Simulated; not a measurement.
# HfO2 (P2_1/c) under biaxial strain in the (001) plane, that of a and b, part 2 of 4

Wanted: the shifts of the zone-centre modes of HfO2 (P2_1/c) with strain.

DFT LDA, scalar-relativistic, plane waves, PAW; PAW set soft_1.

So far: The structure; Relaxation.

**3. Tight relaxation**

Phonons need small forces and stress, so the relaxation is finished with tight tolerances on 4×4×4 k points.

File input.yaml:

```yaml
crystal:
  lattice:
    - [5.0477995208, 0.0, -0.0103336913]
    - [0.0, 5.1406117071, 0.0]
    - [-0.8574125587, 0.0, 5.1453721282]
  atoms:
    - { symbol: O, position: [0.44627027, 0.7584894085, 0.481267032] }
    - { symbol: O, position: [0.55372973, 0.2584894085, 0.018732968] }
    - { symbol: O, position: [0.55372973, 0.2415105915, 0.518732968] }
    - { symbol: O, position: [0.44627027, 0.7415105915, 0.981267032] }
    - { symbol: O, position: [0.0728966318, 0.3408431585, 0.3377689699] }
    - { symbol: O, position: [0.9271033682, 0.8408431585, 0.1622310301] }
    - { symbol: O, position: [0.9271033682, 0.6591568415, 0.6622310301] }
    - { symbol: O, position: [0.0728966318, 0.1591568415, 0.8377689699] }
    - { symbol: Hf, position: [0.2777762446, 0.0427603442, 0.208357114] }
    - { symbol: Hf, position: [0.7222237554, 0.5427603442, 0.291642886] }
    - { symbol: Hf, position: [0.7222237554, 0.9572396558, 0.791642886] }
    - { symbol: Hf, position: [0.2777762446, 0.4572396558, 0.708357114] }
kpoints:
  mp_grid: { grid: [4, 4, 4] }
hamiltonian:
  xc: lda
  pseudopotentials: { kind: paw, paw: { folder: soft_1 }, xc_functional: pbe }
scf:
  occupations: { method: fixed }
output:
  forces: true
  stress: true
  eigenvalues: true
relax:
  adjacent_minimum: "off"
  f_tol: 0.001
  max_steps: 60
  cell: { stress_tol: 0.01 }
```

Command:

```bash
> dft run input.yaml --threads 8 --pin off --max-ram 20480MiB --backend cpu --events-out ev --progress --plain --runs-dir out
```

Numbers of over 12 decimals in the logs are rounded to 6 here.

The program printed:

```text
[...]
Crystal: 12 atoms, lattice volume = 133.471 Å³
Basis set: ecut = 420 eV, 2599 PW (Γ)
Bands: 92, of which v1, the nominal top of the filled ones, is band 76 counted from 1 (75 counted from 0)
Symmetry: 4 space group operations
[...]
k-points: 30 of 64
[...]
- { symbol: O, position: [0.072890, 0.340826, 0.337760] }
    - { symbol: O, position: [0.927110, 0.840826, 0.162240] }
    - { symbol: O, position: [0.927110, 0.659174, 0.662240] }
    - { symbol: O, position: [0.072890, 0.159174, 0.837760] }
    - { symbol: Hf, position: [0.277767, 0.042758, 0.208340] }
    - { symbol: Hf, position: [0.722233, 0.542758, 0.291660] }
    - { symbol: Hf, position: [0.722233, 0.957242, 0.791660] }
    - { symbol: Hf, position: [0.277767, 0.457242, 0.708340] }
[key lines of the parts left out:]
SCF converged after 5 iterations
Free energy (F): -66375.215823 eV
Fermi energy:    13.218277 eV
P = ⅓ Tr σ = -0.0013 GPa (-0.013 kbar)
```

The job ended after 23 s (8 threads of Arm Neoverse V2, shared host; peak memory 0.93 GiB).

Little changed from the start: no atom moved by 0.005 Å and no cell edge by 0.1 %.

Numbers from this step:

| Property | Result |
| --- | --- |
| pressure | -0.001326 GPa |

The largest force component left is 0.26 meV/Å and the pressure is -0.001 GPa, within the tolerances set. The cell now holds 11.12 Å³/atom.

**4. Modes at rest**

The modes at rest are the reference of the series, and the response to a field gives the dielectric tensor and the Born charges.

File input.yaml:

```yaml
crystal:
  lattice:
    - [5.047786361, 0.0, -0.0103225109]
    - [0.0, 5.1406317276, 0.0]
    - [-0.8573989953, 0.0, 5.145338725]
  atoms:
    - { symbol: O, position: [0.4462666773, 0.7585054776, 0.4812600147] }
    - { symbol: O, position: [0.5537333227, 0.2585054776, 0.0187399853] }
    - { symbol: O, position: [0.5537333227, 0.2414945224, 0.5187399853] }
    - { symbol: O, position: [0.4462666773, 0.7414945224, 0.9812600147] }
    - { symbol: O, position: [0.072890212, 0.3408264828, 0.3377599718] }
    - { symbol: O, position: [0.927109788, 0.8408264828, 0.1622400282] }
    - { symbol: O, position: [0.927109788, 0.6591735172, 0.6622400282] }
    - { symbol: O, position: [0.072890212, 0.1591735172, 0.8377599718] }
    - { symbol: Hf, position: [0.2777668156, 0.0427575927, 0.2083402465] }
    - { symbol: Hf, position: [0.7222331844, 0.5427575927, 0.2916597535] }
    - { symbol: Hf, position: [0.7222331844, 0.9572424073, 0.7916597535] }
    - { symbol: Hf, position: [0.2777668156, 0.4572424073, 0.7083402465] }
kpoints:
  mp_grid: { grid: [4, 4, 4] }
hamiltonian:
  xc: lda
  pseudopotentials: { kind: paw, paw: { folder: soft_1 }, xc_functional: pbe }
scf:
  occupations: { method: fixed }
output:
  eigenvalues: true
phonons:
  method: dfpt
  dielectric: true
  rigid_motions: translations
```

The program printed:

```text
[...]
Crystal: 12 atoms, lattice volume = 133.470 Å³
Basis set: ecut = 420 eV, 2599 PW (Γ), exchange–correlation on 72×72×72 points (8 copies of the dense FFT grid, shifted against one another)
Bands: 92, of which v1, the nominal top of the filled ones, is band 76 counted from 1 (75 counted from 0)
Symmetry: 4 space group operations
k-points: 36 of 64 (irreducible under 1 space group operation, time reversal used)
[...]
SCF iter   1: F=—  HF=-66378.702939 eV  |F-HF|=—  |Δ(HF+E_count)|=         —  Δρ=9.37e-2  dr2=9.95e0  ethr=3.10e-3  ⟨swp⟩=4.3  Hψ=9322  notcnv=0  defer=449
[...]
SCF iter  13: F=-66375.215831 eV  HF=-66375.215831 eV  |F-HF|=2.91e-11  |Δ(HF+E_count)|=  1.46e-11  Δρ=2.13e-7  dr2=5.86e-11  ethr=1.00e-12  ⟨swp⟩=15.2  Hψ=23832  notcnv=0
SCF 1 converged in 13 iterations: F = -66375.215831 eV  dr2 = 5.86e-11
[...]
NSCF: frozen V_eff on 2 k-points
[...]
DFPT response loops at q = (0, 0, 0) (fractional): preconditioner auto → Resta (q_TF=auto, 2.788 Å⁻¹)  ε∞=3.9 (no band partly filled); β = 1.00, the filter's whole step (`scf.mixing.beta` (0.50) is not read by the response loops at its default; to damp them type it under 1.00, their step now; it binds the ground state too); Anderson in place of MSR1; while a model of the screening serves, it and β = 1 on shorter waves in the place of filter and β
DFPT response loops at Γ: preconditioner auto → Resta (q_TF=auto, 2.788 Å⁻¹)  ε∞=3.9 (no band partly filled); β = 1.00, the filter's whole step (`scf.mixing.beta` (0.50) is not read by the response loops at its default; to damp them type it under 1.00, their step now; it binds the ground state too); Broyden in place of MSR1
── the response to a field inside a basis, on 6×6×6 k-points: an SCF that follows is theirs, and a resumed run solves both again ──
Bands: 77, of which v1, the nominal top of the filled ones, is band 76 counted from 1 (75 counted from 0)
k-points: 54 of 216
[...]
Eigensolver: Dense (54 Hₖ)
SCF iter   1: F=—  HF=-66375.038644 eV  |F-HF|=—  |Δ(HF+E_count)|=         —  Δρ=4.93e-4  dr2=6.01e-5  ethr=1.00e-1
[...]
SCF iter   5: F=-66375.038635 eV  HF=-66375.038635 eV  |F-HF|=9.87e-9  |Δ(HF+E_count)|=   1.25e-8  Δρ=5.76e-6  dr2=3.01e-8  ethr=3.26e-10
SCF 1 converged in 5 iterations: F = -66375.038635 eV  dr2 = 3.01e-8
[...]
SCF converged after 13 iterations
Free energy (F): -66375.215831 eV
[...]
Internal energy: -66375.215831 eV  (E = F + TS)
E sigma→0 (E₀):  -66375.215831 eV
Fermi energy:    13.218277 eV
[...]
--- Band table (eV; the first three rows and the last of 36) ---
  k-point 0: bands = [... 72 lower, 12.6054, 12.7549, 13.0572, 13.2183, 17.6221, 18.3581, 18.4383, 18.7368, ... 12 higher]
  k-point 1: bands = [... 72 lower, 12.3753, 12.6673, 12.8735, 13.0310, 17.7324, 18.1226, 18.3523, 18.7697, ... 12 higher]
  k-point 2: bands = [... 72 lower, 12.3375, 12.3375, 12.7439, 12.7439, 17.9040, 17.9040, 18.4598, 18.4598, ... 12 higher]
  k-point 35: bands = [... 72 lower, 12.1039, 12.1039, 12.5042, 12.5042, 17.7659, 17.7659, 18.4775, 18.4775, ... 12 higher]
--- Phonons (Γ-DFPT): 9 representative perturbations + reference (Σ response iterations 60) ---
  k mesh reduced under 1 symmetry operation, with k and −k counted as one. Each operation leaves every solved perturbation unchanged. A smaller set is not considered because the run solves the response to a homogeneous field
  ASR residual: 3.375e-5 → 0.000e0 eV/Å²; symmetrization residual: 3.022e-6 eV/Å²
  ASR residual per site (eV/Å²): 3.37e-5 3.37e-5 3.37e-5 3.37e-5 2.72e-5 2.72e-5 2.72e-5 2.72e-5 2.19e-5 2.19e-5 2.19e-5 2.19e-5
  Γ frequencies (cm⁻¹): 0.00 0.00 0.00 123.32 131.81 134.99 135.67 148.67 167.80 183.84 235.91 243.77 253.94 255.34 255.35 319.66 331.21 342.29 345.48 360.25 389.92 404.31 404.70 411.50 492.37 499.15 510.22 516.51 552.68 572.49 609.31 634.32 657.87 668.36 736.14 771.83
  ε∞ (high-frequency dielectric tensor):
        5.069453    -0.000000     0.146292
       -0.000000     5.106068    -0.000000
        0.146292    -0.000000     4.761628
  ε⁰ (static dielectric tensor: ions relaxed, cell fixed):
       19.994155    -0.000000     1.282162
       -0.000000    18.214545     0.000000
        1.282162     0.000000    14.574798
  ε⁰ − ε∞ (ionic part):
       14.924702    -0.000000     1.135870
       -0.000000    13.108477     0.000000
        1.135870     0.000000     9.813170
  softest optical mode at Γ: 123.32 cm⁻¹; the repairs (sum rule, projections) moved no ω² at Γ by more than (1.59 cm⁻¹)²
  Born effective charges Z* (e; rows j = field, columns β = displacement):
    site 0:
        -2.38559    0.10477   -0.00630
         0.17134   -2.75556    0.35786
        -0.05381    0.42926   -2.54133
    site 1:
        -2.38559   -0.10477   -0.00630
        -0.17134   -2.75556   -0.35786
        -0.05381   -0.42926   -2.54133
    site 2:
        -2.38559    0.10477   -0.00630
         0.17134   -2.75556    0.35786
        -0.05381    0.42926   -2.54133
    site 3:
        -2.38559   -0.10477   -0.00630
        -0.17134   -2.75556   -0.35786
        -0.05381   -0.42926   -2.54133
    site 4:
        -2.96838    1.06291   -0.22801
         1.31092   -2.60620   -0.66054
        -0.19324   -0.64994   -2.23288
    site 5:
        -2.96838   -1.06291   -0.22801
        -1.31092   -2.60620    0.66054
        -0.19324    0.64994   -2.23288
    site 6:
        -2.96838    1.06291   -0.22801
         1.31092   -2.60620   -0.66054
        -0.19324   -0.64994   -2.23288
    site 7:
        -2.96838   -1.06291   -0.22801
        -1.31092   -2.60620    0.66054
        -0.19324    0.64994   -2.23288
    site 8:
         5.35397   -0.39819    0.23431
        -0.12778    5.36176    0.16324
         0.24705    0.36158    4.77421
    site 9:
         5.35397    0.39819    0.23431
         0.12778    5.36176   -0.16324
         0.24705   -0.36158    4.77421
    site 10:
         5.35397   -0.39819    0.23431
[...]
site 11:
[...]
Z* charge neutrality: 6.126e-3 e pre-enforcement
  solved inside a basis spanned on kpoints, on 6×6×6 k-points, taken by the longest dipole's decay: ε∞ is read to err by 1.4e-2, Z* by 1.4e-1 e (field_mesh: kpoints solves on kpoints); Z* is corrected for what the basis lacks
  optical modes at Γ without the LO–TO term, one row a degenerate level:
      ω (cm⁻¹)  modes    IR ((D/Å)²/amu)
[...]
optical modes at Γ + LO–TO along q̂ = [1.0000, 0.0000, 0.0000]:
      ω (cm⁻¹)  modes    IR ((D/Å)²/amu)
[...]
optical modes at Γ + LO–TO along q̂ = [0.0000, 1.0000, 0.0000]:
      ω (cm⁻¹)  modes    IR ((D/Å)²/amu)
[...]
optical modes at Γ + LO–TO along q̂ = [0.0000, 0.0000, 1.0000]:
      ω (cm⁻¹)  modes    IR ((D/Å)²/amu)
[...]
499.15      1            13.6464
        510.22      1             0.0000
        512.30      1            18.8839
        552.68      1             0.0000
        572.49      1             0.0000
        609.31      1            14.7295
        634.32      1             0.0000
        645.46      1            76.8320
        657.87      1             0.0613
        668.36      1             0.0000
        738.63      1            18.8027
        771.83      1             0.0000
```

Run time: 2.8 min. Hardware: 8 threads; peak memory 5.4 GiB.

Reading the cycles: dr2 is the Hartree energy of the density residual (eV), the measure of convergence; HF is the Harris–Foulkes estimate of the energy, which meets the free energy F at convergence.

This step gave:

| Item | Value |
| --- | --- |
| sum-rule residual before enforcement | 3.37e-5 eV/Å² |
| miss of the charge sum rule | 0.006126 e |
| estimated error of the dielectric tensor | 0.01425 |
| estimated error of the Born charges | 0.1435 e |
| point group | 2/m |
| highest optical mode at the zone centre (no LO-TO term) | 771.8 cm⁻¹ |
| lowest optical zone-centre mode | 123.3 cm⁻¹ |
| mean high-frequency dielectric constant | 4.979 |
| largest Born charge (third of the trace) | 5.163 e |
| mean static dielectric constant | 17.59 |
| top of the zone-centre spectrum with the field | 808.6 cm⁻¹ |

Without the LO-TO term. Patterns of degenerate modes are one choice out of their space. Modes at Γ, with each element's share of the kinetic energy; the lowest 24 and highest 6 of 36:

| mode | frequency (cm⁻¹) | symmetry | O % | Hf % |
| --- | --- | --- | --- | --- |
| 1 | 0.0 | acoustic | 15 | 85 |
| 2 | 0.0 | acoustic | 15 | 85 |
| 3 | 0.0 | acoustic | 15 | 85 |
| 4 | 123.3 | Ag | 75 | 25 |
| 5 | 131.8 | Bg | 1 | 99 |
| 6 | 135.0 | Au | 1 | 99 |
| 7 | 135.7 | Ag | 4 | 96 |
| 8 | 148.7 | Ag | 24 | 76 |
| 9 | 167.8 | Bg | 2 | 98 |
| 10 | 183.8 | Au | 2 | 98 |
| 11 | 235.9 | Bu | 80 | 20 |
| 12 | 243.8 | Bg | 0 | 100 |
| 13 | 253.9 | Bu | 23 | 77 |
| 14 | 255.3 | not assigned | 93 | 7 |
| 15 | 255.3 | not assigned | 4 | 96 |
| 16 | 319.7 | Bu | 90 | 10 |
| 17 | 331.2 | Bg | 98 | 2 |
| 18 | 342.3 | Ag | 96 | 4 |
| 19 | 345.5 | Bu | 90 | 10 |
| 20 | 360.2 | Au | 94 | 6 |
| 21 | 389.9 | Ag | 99 | 1 |
| 22 | 404.3 | Bg | 100 | 0 |
| 23 | 404.7 | Bu | 88 | 12 |
| 24 | 411.5 | Au | 97 | 3 |
| 31 | 609.3 | Au | 99 | 1 |
| 32 | 634.3 | Bg | 100 | 0 |
| 33 | 657.9 | Au | 100 | 0 |
| 34 | 668.4 | Ag | 99 | 1 |
| 35 | 736.1 | Bu | 99 | 1 |
| 36 | 771.8 | Bg | 99 | 1 |

Displacements in mode 4 (123.3 cm⁻¹), the largest set to 1:
```
O1   0.13 -0.14 -0.23
O2  -0.13 -0.14  0.23
O3  -0.13  0.14  0.23
O4   0.13  0.14 -0.23
O5  -0.68 -1.00  0.85
O6   0.68 -1.00 -0.85
O7   0.68  1.00 -0.85
O8  -0.68  1.00  0.85
Hf9 -0.05  0.12  0.22
Hf10 0.05  0.12 -0.22
Hf11 0.05 -0.12 -0.22
Hf12-0.05 -0.12  0.22
```

Displacements in mode 24 (411.5 cm⁻¹), the largest set to 1:
```
O1   1.00 -0.41  0.01
O2  -1.00 -0.41 -0.01
O3   1.00 -0.41  0.01
O4  -1.00 -0.41 -0.01
O5   0.25 -0.28  0.16
O6  -0.25 -0.28 -0.16
O7   0.25 -0.28  0.16
O8  -0.25 -0.28 -0.16
Hf9  0.01  0.06 -0.02
Hf10-0.01  0.06  0.02
Hf11 0.01  0.06 -0.02
Hf12-0.01  0.06  0.02
```

Optical modes at the zone centre, without and with the macroscopic field of the longitudinal modes; each column is sorted by frequency, so a row need not hold one and the same mode. Modes with and without the field, by row:

| rank among optical modes | no field (cm⁻¹) | q along (1, 0, 0) (cm⁻¹) | q along (0, 1, 0) (cm⁻¹) | q along (0, 0, 1) (cm⁻¹) |
| --- | --- | --- | --- | --- |
| 1 | 123.3 | 123.3 | 123.3 | 123.3 |
| 2 | 131.8 | 131.8 | 131.8 | 131.8 |
| 3 | 135 | 135 | 135.1 | 135 |
| 4 | 135.7 | 135.7 | 135.7 | 135.7 |
| 5 | 148.7 | 148.7 | 148.7 | 148.7 |
| 6 | 167.8 | 167.8 | 167.8 | 167.8 |
| 7 | 183.8 | 183.8 | 184.7 | 183.8 |
| 8 | 235.9 | 243.8 | 235.9 | 239.6 |
| 9 | 243.8 | 252.6 | 243.8 | 243.8 |
| 10 | 253.9 | 255.3 | 253.9 | 254 |
| 11 | 255.3 | 255.3 | 255.3 | 255.3 |
| 12 | 255.3 | 256.3 | 276.7 | 255.3 |
| 13 | 319.7 | 331.2 | 319.7 | 325.4 |
| 14 | 331.2 | 342.3 | 331.2 | 331.2 |
| 15 | 342.3 | 345.1 | 342.3 | 342.3 |
| 16 | 345.5 | 360.2 | 345.5 | 360.2 |
| 17 | 360.2 | 389.9 | 388.2 | 368.3 |
| 18 | 389.9 | 400.5 | 389.9 | 389.9 |
| 19 | 404.3 | 404.3 | 404.3 | 404.3 |
| 20 | 404.7 | 411.5 | 404.7 | 411.5 |
| 21 | 411.5 | 455.6 | 474.8 | 492.4 |
| 22 | 492.4 | 492.4 | 492.4 | 499.1 |
| 23 | 499.1 | 499.1 | 510.2 | 510.2 |
| 24 | 510.2 | 510.2 | 516.5 | 512.3 |
| 25 | 516.5 | 552.7 | 552.7 | 552.7 |
| 26 | 552.7 | 572.5 | 568.5 | 572.5 |
| 27 | 572.5 | 609.3 | 572.5 | 609.3 |
| 28 | 609.3 | 613.4 | 634.3 | 634.3 |
| 29 | 634.3 | 634.3 | 657.7 | 645.5 |
| 30 | 657.9 | 657.9 | 668.4 | 657.9 |
| 31 | 668.4 | 668.4 | 736.1 | 668.4 |
| 32 | 736.1 | 771.8 | 746.1 | 738.6 |
| 33 | 771.8 | 808.6 | 771.8 | 771.8 |

Born charge (rows field, columns displacement) (e), principal values of the symmetric part by kind of site:

| atom | atoms with these values | low | middle | high | mean |
| --- | --- | --- | --- | --- | --- |
| O1 | 4 | -3.08 | -2.39 | -2.22 | -2.56 |
| O5 | 4 | -4.03 | -2.58 | -1.19 | -2.60 |
| Hf9 | 4 | 4.54 | 5.32 | 5.62 | 5.16 |

In full for O5:

```
-2.97  1.06 -0.23
 1.31 -2.61 -0.66
-0.19 -0.65 -2.23
```

High-frequency dielectric tensor:

```
5.07 0.00 0.15
0.00 5.11 0.00
0.15 0.00 4.76
```

Static dielectric tensor (ions relaxed, fixed cell):

```
19.99  0.00  1.28
 0.00 18.21  0.00
 1.28  0.00 14.57
```

Transverse modes. Infrared lines, with heights relative to the strongest:

| position (cm⁻¹) | lines merged | relative intensity |
| --- | --- | --- |
| 135 | 1 | 0.1 |
| 184 | 1 | 0.8 |
| 236 | 1 | 31 |
| 254 | 1 | 0.4 |
| 255 | 2 | 26 |
| 320 | 1 | 100 |
| 346 | 1 | 40 |
| 360 | 1 | 61 |
| 405 | 1 | 71 |
| 412 | 1 | 44 |
| 499 | 1 | 22 |
| 516 | 1 | 30 |
| 609 | 1 | 24 |
| 658 | 1 | 0.1 |
| 736 | 1 | 26 |

Before it was imposed, the acoustic sum rule was missed by 3.4e-5 eV/Å² and the charge sum rule by 0.0061 e. Small misses are needed for a sound result but don't prove that mesh and cutoff are converged. The lowest optical mode is real, 123 cm⁻¹.

**5. A member of the series: biaxial strain of +4 % in the (001) plane, that of a and b**

The cell takes a biaxial strain of +4 % in the (001) plane, that of a and b. The strained lengths are held, while the rest of the cell and the atoms relax.

File input.yaml:

```yaml
crystal:
  lattice:
    - [5.2495790426, 0.0, -0.0366550088]
    - [0.0, 5.3462569967, 0.0]
    - [-0.9185955524, 0.0, 5.0203762009]
  atoms:
    - { symbol: O, position: [0.4532910594, 0.7580020737, 0.4821648248] }
    - { symbol: O, position: [0.5467089406, 0.2580020737, 0.0178351752] }
    - { symbol: O, position: [0.5467089406, 0.2419979263, 0.5178351752] }
    - { symbol: O, position: [0.4532910594, 0.7419979263, 0.9821648248] }
    - { symbol: O, position: [0.0716875983, 0.3457248163, 0.3297822896] }
    - { symbol: O, position: [0.9283124017, 0.8457248163, 0.1702177104] }
    - { symbol: O, position: [0.9283124017, 0.6542751837, 0.6702177104] }
    - { symbol: O, position: [0.0716875983, 0.1542751837, 0.8297822896] }
    - { symbol: Hf, position: [0.2753989649, 0.0434167383, 0.2074357174] }
    - { symbol: Hf, position: [0.7246010351, 0.5434167383, 0.2925642826] }
    - { symbol: Hf, position: [0.7246010351, 0.9565832617, 0.7925642826] }
    - { symbol: Hf, position: [0.2753989649, 0.4565832617, 0.7074357174] }
kpoints:
  mp_grid: { grid: [4, 4, 4] }
hamiltonian:
  xc: lda
  pseudopotentials: { kind: paw, paw: { folder: soft_1 }, xc_functional: pbe }
scf:
  occupations: { method: fixed }
output:
  forces: true
  stress: true
  eigenvalues: true
relax:
  adjacent_minimum: "off"
  f_tol: 0.001
  max_steps: 60
  cell: { stress_tol: 0.01, fix: [a, b, gamma] }
```

The program printed:

```text
[...]
Crystal: 12 atoms, lattice volume = 140.720 Å³
Basis set: ecut = 420 eV, 2737 PW (Γ)
Bands: 92, of which v1, the nominal top of the filled ones, is band 76 counted from 1 (75 counted from 0)
Symmetry: 4 space group operations
[...]
k-points: 30 of 64
[...]
- { symbol: O, position: [0.070813, 0.346559, 0.328149] }
    - { symbol: O, position: [0.929187, 0.846559, 0.171851] }
    - { symbol: O, position: [0.929187, 0.653441, 0.671851] }
    - { symbol: O, position: [0.070813, 0.153441, 0.828149] }
    - { symbol: Hf, position: [0.274753, 0.044079, 0.207247] }
    - { symbol: Hf, position: [0.725247, 0.544079, 0.292753] }
    - { symbol: Hf, position: [0.725247, 0.955921, 0.792753] }
    - { symbol: Hf, position: [0.274753, 0.455921, 0.707247] }
[key lines of the parts left out:]
SCF converged after 6 iterations
Free energy (F): -66374.656469 eV
Fermi energy:    12.412368 eV
P = ⅓ Tr σ = -10.6683 GPa (-106.683 kbar)
```

The job ended after 34 s (8 threads; peak memory 0.96 GiB; 4.3 min of CPU time).

The steps of the relaxation:

| step | energy less that of the first step (eV) | largest force component (eV/Å) | pressure (GPa) | volume (Å³) |
| --- | --- | --- | --- | --- |
| 1 | 0.0000 | 0.1216 | -12.56 | 140.72 |
| 2 | -0.0148 | 0.0944 | -10.21 | 139.31 |
| 3 | -0.0168 | 0.0358 | -10.81 | 139.72 |
| 4 | -0.0172 | 0.0216 | -10.82 | 139.78 |
| 5 | -0.0173 | 0.0173 | -10.65 | 139.80 |
| 6 | -0.0177 | 0.0061 | -10.67 | 139.76 |
| 7 | -0.0177 | 0.0009 | -10.66 | 139.75 |
| 8* | -0.0137 | 0.0006 | -10.71 | 139.75 |
| 9 | -0.0139 | 0.0004 | -10.67 | 139.71 |
| 10* | -0.0138 | 0.0004 | -10.67 | 139.71 |

Relaxation steps marked * repeat the geometry before them on a plane-wave basis chosen anew for their cell, so energy and pressure can jump there.

The run keeps the 4 symmetry operations that it works with, so distortions that break them were not tested.

| cell as run | before | after | change |
| --- | --- | --- | --- |
| a (Å) | 5.250 | 5.250 | -0.0 % |
| b (Å) | 5.346 | 5.346 | +0.0 % |
| c (Å) | 5.104 | 5.073 | -0.6 % |
| β (°) | 100.77 | 101.12 | +0.4 % |
| volume (Å³/atom) | 11.73 | 11.64 | -0.7 % |

The atoms that moved most (Å, as changes of fractional coordinates times the final cell):

| atom | dx | dy | dz | length |
| --- | --- | --- | --- | --- |
| O1 | 0.014 | 0.000 | -0.003 | 0.014 |
| O3 | -0.014 | 0.000 | 0.003 | 0.014 |
| O4 | 0.014 | 0.000 | -0.003 | 0.014 |
| O2 | -0.014 | 0.000 | 0.003 | 0.014 |
| O8 | -0.003 | -0.004 | -0.008 | 0.010 |
| O6 | 0.003 | 0.004 | 0.008 | 0.010 |
| O5 | -0.003 | 0.004 | -0.008 | 0.010 |
| O7 | 0.003 | -0.004 | 0.008 | 0.010 |

This step gave:

| Property | Result |
| --- | --- |
| pressure | -10.67 GPa |
| gap on the k-mesh | 3.864 eV |
| volume per atom | 11.64 Å³ |

The largest force component left is 0.38 meV/Å.

(Continued in part 3 of 4.)

[Logs are printed without paths, hosts, clocks, repeated set-up lines and the standing remarks that a program may print on its own settings, such as how far it seeks lower states.]

[Hosts, paths, dates, database ids (printed as entryN), source tags and the programs' standing remarks are cut or masked in the printed files.]
